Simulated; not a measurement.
# Random alloy of the diamond Si-Ge line, x = 0.25 (64 atoms): from LDA to hybrid functionals, part 2 of 2

Aim: see how levels and forces of random alloy of the diamond Si-Ge line, x = 0.25 (64 atoms) change from semilocal to hybrid functionals, and at what cost.

Kohn-Sham DFT, PBE, PAW (set soft_2), plane waves.

The cell: 48 Si and 16 Ge. The host structure and its lattice constant were typed by rule, without a check against the phase diagram. The Brillouin zone is sampled at Γ only, in a cell whose shortest periodic width is 11 Å.

So far. Step 9 (Functional B3LYP): Forces differ from the reference by 22 meV/Å r.m.s., 5.9 % of their size; the pressure by +0.59 GPa and the gap by +1.2 eV. It took 3.1 min and 20 cycles; the reference's time can't be set against it, since the two runs asked for unlike analyses. Step 10 (Another try, on a changed input): The fault in the input: a grid far too coarse (support_functions.accuracy = "medium" and support_functions.spacing = 0.45). The fix is to leave the spacing at the level's default.

## Step 12: The reference in detail (continued)

Valence density in the ac plane at fractional y = 0.000, with atoms of Si and Ge within 0.2 Å of it. It is the smooth field of the valence electrons, not physical close to the nuclei.

Ten steps, logarithmic in the rise over the least value, from '0' (0 e/Å³) to '9' (35 e/Å³), each cell a mean:
```
0111000000001110111000000000111
1111000000000111111000000000111
0000000000000000000000000000000
0000011111100000000001111100000
0000013552100000000011111110000
0000025995100000000011000110000
0000014774100000000011101110000
0000011221100000000011111110000
0000000000000000000000000000000
1110000000000111111000000000011
5311000000001111111000000000124
9721000000001110011000000000138
8521000000001110111000000000137
2211000000000111111000000000112
1000000000000000000000000000001
0000011111100000000001111100000
0000012553100000000011111110000
0000015995100000000011000110000
0000014774100000000011101110000
0000011221100000000011111110000
0000000000000000000000000000000
1110000000000111110000000000011
1111000000000111111000000000111
0111000000001110011000000000110
```
Columns run along a (11.1 Å), rows up along c (11.1 Å). Atoms in or near the plane, at fractional coordinates: Si at (0.00, 0.00), Ge at (0.25, 0.25), Ge at (0.00, 0.50), Ge at (0.25, 0.75), Si at (0.50, 0.00), Si at (0.75, 0.25), Si at (0.50, 0.50), Si at (0.75, 0.75).

Mean Löwdin charges: Ge -0.03, Si +0.05 e (they miss 0.49 % of the electrons, so they add up to more than the cell's charge). Charges this small depend on the projection, at times even in sign. The charge on Ge changes by +0.022 e for each Ge neighbour that takes the place of another kind, on average. The largest share in the top eV of filled states is Si p (72 % of the projected weight), and in the lowest eV of empty states Si p (46 % of the projected weight).

## Step 13: Structure statistics

These statistics describe the geometry on which the runs were made.

Density 3.06 g/cm³, 21.27 Å³ an atom.

Pair distribution functions g(r), in bins of 0.1 Å:

```
r (Å)  total  Si-Si  Si-Ge  Ge-Ge
 2.25   0.00   0.00   0.00   0.00
 2.35   5.83   5.19   7.25   3.00
 2.45   5.93   6.39   5.02   7.20
 2.55   0.00   0.00   0.00   0.00
 2.65   0.00   0.00   0.00   0.00
 2.75   0.00   0.00   0.00   0.00
 2.85   0.00   0.00   0.00   0.00
 2.95   0.00   0.00   0.00   0.00
 3.05   0.00   0.00   0.00   0.00
 3.15   0.00   0.00   0.00   0.00
 3.25   0.00   0.00   0.00   0.00
 3.35   0.00   0.00   0.00   0.00
 3.45   0.00   0.00   0.00   0.00
 3.55   0.00   0.00   0.00   0.00
 3.65   0.00   0.00   0.00   0.00
 3.75   0.00   0.00   0.00   0.00
 3.85   3.39   3.39   3.29   3.95
 3.95   9.85   9.85   9.94   9.34
 4.05   0.00   0.00   0.00   0.00
 4.15   0.00   0.00   0.00   0.00
 4.25   0.00   0.00   0.00   0.00
 4.35   0.00   0.00   0.00   0.00
 4.45   0.00   0.00   0.00   0.00
 4.55   5.67   5.72   5.80   4.45
 4.65   3.95   3.73   4.35   3.56
 4.75   0.00   0.00   0.00   0.00
 4.85   0.00   0.00   0.00   0.00
 4.95   0.00   0.00   0.00   0.00
 5.05   0.00   0.00   0.00   0.00
 5.15   0.00   0.00   0.00   0.00
 5.25   0.00   0.00   0.00   0.00
 5.35   0.00   0.00   0.00   0.00
 5.45   0.18   0.22   0.14   0.00
 5.55   3.08   2.82   3.72   1.65
 5.65   0.05   0.09   0.00   0.00
 5.75   0.00   0.00   0.00   0.00
 5.85   0.00   0.00   0.00   0.00
 5.95   0.27   0.34   0.20   0.00
 6.05   5.25   5.28   4.98   6.49
 6.15   0.06   0.05   0.08   0.00
 6.25   0.00   0.00   0.00   0.00
 6.35   0.00   0.00   0.00   0.00
 6.45   0.00   0.00   0.00   0.00
 6.55   0.00   0.00   0.00   0.00
```

Bonds by pair of elements; cutoffs follow the first minimum of g(r), held within bounds set by covalent radii, and pairs that aren't listed don't count as bonded:

| pair A-B | cutoff (Å) | bonds | mean length (Å) | spread (Å) | shortest (Å) | B about A | A about B |
| --- | --- | --- | --- | --- | --- | --- | --- |
| Si-Si | 2.83 | 71 | 2.40 | 0.029 | 2.31 | 2.96 | 2.96 |
| Si-Ge | 2.83 | 50 | 2.40 | 0.024 | 2.35 | 1.04 | 3.12 |
| Ge-Ge | 2.83 | 7 | 2.40 | 0.017 | 2.38 | 0.875 | 0.875 |

How many atoms have how many bonded neighbours:

| element | mean | 4 |
| --- | --- | --- |
| Ge | 4 | 16 |
| Si | 4 | 48 |

Rings of the network by King's shortest-path rule, up to 12 atoms, one path for each pair of neighbours; H, halogens, alkali and alkaline-earth atoms are left out, and the last column divides by all other atoms, bonded or not:

```csv
ring size (atoms),rings,per network atom
6,126,1.97
```

First main peaks of g(r), for some of the pairs, lie near 2.40 Å (Si-Si), 2.40 Å (Si-Ge) and 2.41 Å (Ge-Ge). Counting bonds as in the table, all Ge atoms have 4 and all Si atoms have 4 bonded neighbours. All rings counted have 6 atoms.

Local excerpt of 17 atoms (numbers count through the whole input) about Si29, which bears the longest force; x, y, z are measured from there.

```
atom      x      y      z  distance (Å)  bonds  Löwdin charge (e)     Fx     Fy  Fz (eV/Å)
Si29   0.00   0.00   0.00          0.00      4               0.06  -0.57   0.44       0.73
Ge16   1.37  -1.38  -1.33          2.36      4              -0.05   0.38  -0.06      -0.63
Si26  -1.43   1.38  -1.36          2.40      4               0.05   0.39   0.04      -0.05
Si30   1.39   1.39   1.42          2.42      4               0.05  -0.42   0.29      -0.28
Si12  -1.41  -1.40   1.40          2.43      4               0.03   0.10   0.18      -0.12
Si15  -0.02  -2.74  -2.76          3.89      4               0.06  -0.02  -0.22      -0.52
Si25  -2.77   0.02  -2.75          3.91      4               0.05  -0.02   0.04      -0.50
 Si7   0.00  -2.76   2.76          3.91      4               0.02   0.24  -0.01       0.15
Si59   2.77   2.76   0.04          3.91      4               0.03  -0.13   0.19      -0.30
Ge31   0.02   2.77  -2.77          3.92      4              -0.06  -0.36  -0.16       0.32
Si27  -2.77   2.78   0.01          3.93      4               0.08  -0.16   0.03      -0.39
Si17  -2.77   0.01   2.79          3.93      4               0.05   0.11  -0.52       0.15
Ge49   2.78   0.00   2.79          3.93      4              -0.03  -0.10   0.22       0.25
Si43   2.80  -2.77  -0.01          3.94      4               0.08  -0.13  -0.72       0.21
Si11  -2.79  -2.78   0.00          3.94      4               0.07  -0.02   0.15       0.59
Si57   2.81  -0.04  -2.77          3.95      4               0.04  -0.31   0.82       0.11
Si23   0.02   2.80   2.83          3.98      4               0.05  -0.34  -0.86      -0.38
```

The column of bonds counts only the pairs Si-Si within 2.83 Å, Si-Ge within 2.83 Å, Ge-Ge within 2.83 Å; other neighbours, such as metal atoms beside each other in a compound, aren't counted, and periodic images can show an atom twice.

## Step 14: Summary of results

```json
{
 "free energy per atom": "-1550.4670 eV/atom",
 "density": "3.061 g/cm³",
 "pressure": "0.3067 GPa",
 "r.m.s. force component": "0.3636 eV/Å",
 "gap (highest filled to lowest empty level)": "0.6453 eV",
 "wall time of the 9 DFT runs": "24 min"
}
```

In order of size, the gap is 0.529 eV (LDA), 0.531 eV (PBEsol), 0.645 eV (PBE), 0.842 eV (r2SCAN), 1.25 eV (HSE06), 1.88 eV (B3LYP) and 1.93 eV (PBE0). Among the changes of functional, dispersion, potentials or spin set against this reference that can be judged, functional LDA moves the forces most, by 49 meV/Å r.m.s. (13 %). Left aside here: functional HSE06, support functions (23 meV/Å). The gap changes by +0.61 eV with HSE06.

Between filled and empty levels lie 0.645 eV at Γ alone; the mesh holds the band edges only if they fold onto it, so the gap at this level can be narrower or closed, while semilocal functionals tend to narrow gaps against experiment. Counting bonds as in the table, all Ge atoms have 4 and all Si atoms have 4 bonded neighbours.

What to keep in mind: The geometry was built by rule, was displaced at random and isn't relaxed at this level: its force components are 0.36 eV/Å r.m.s.

Wall times in the study that this comes from, which may hold more runs than are used here (Si3Ge, 64 atoms, k-mesh 1×1×1), all on 4 threads of Intel Xeon Platinum 8259CL at 2.50GHz (Skylake/Cascade Lake), shared host:

| run | level | cutoff | wall time |
| --- | --- | --- | --- |
| SCF and DOS | PBE | 420 eV | 15 s |
| SCF and DOS | HSE06 | 420 eV | 2.7 min |
| SCF and DOS | r2SCAN | 500 eV | 33 s |
| SCF and DOS | LDA | 420 eV | 9.4 s |
| SCF and DOS | HSE06, medium-accuracy support functions | 420 eV | 13 min |
| SCF and DOS | PBE0 | 420 eV | 3 min |
| SCF and DOS | PBEsol | 420 eV | 11 s |
| SCF and DOS | B3LYP | 420 eV | 3.1 min |
| SCF (altered settings) | PBE, medium-accuracy support functions | 420 eV | 43 s |

[Logs are printed without paths, hosts, clocks, repeated set-up lines and the standing remarks that a program may print on its own settings, such as how far it seeks lower states.]

[Hosts, paths, dates, database ids (printed as entryN), source tags and the programs' standing remarks are cut or masked in the printed files.]
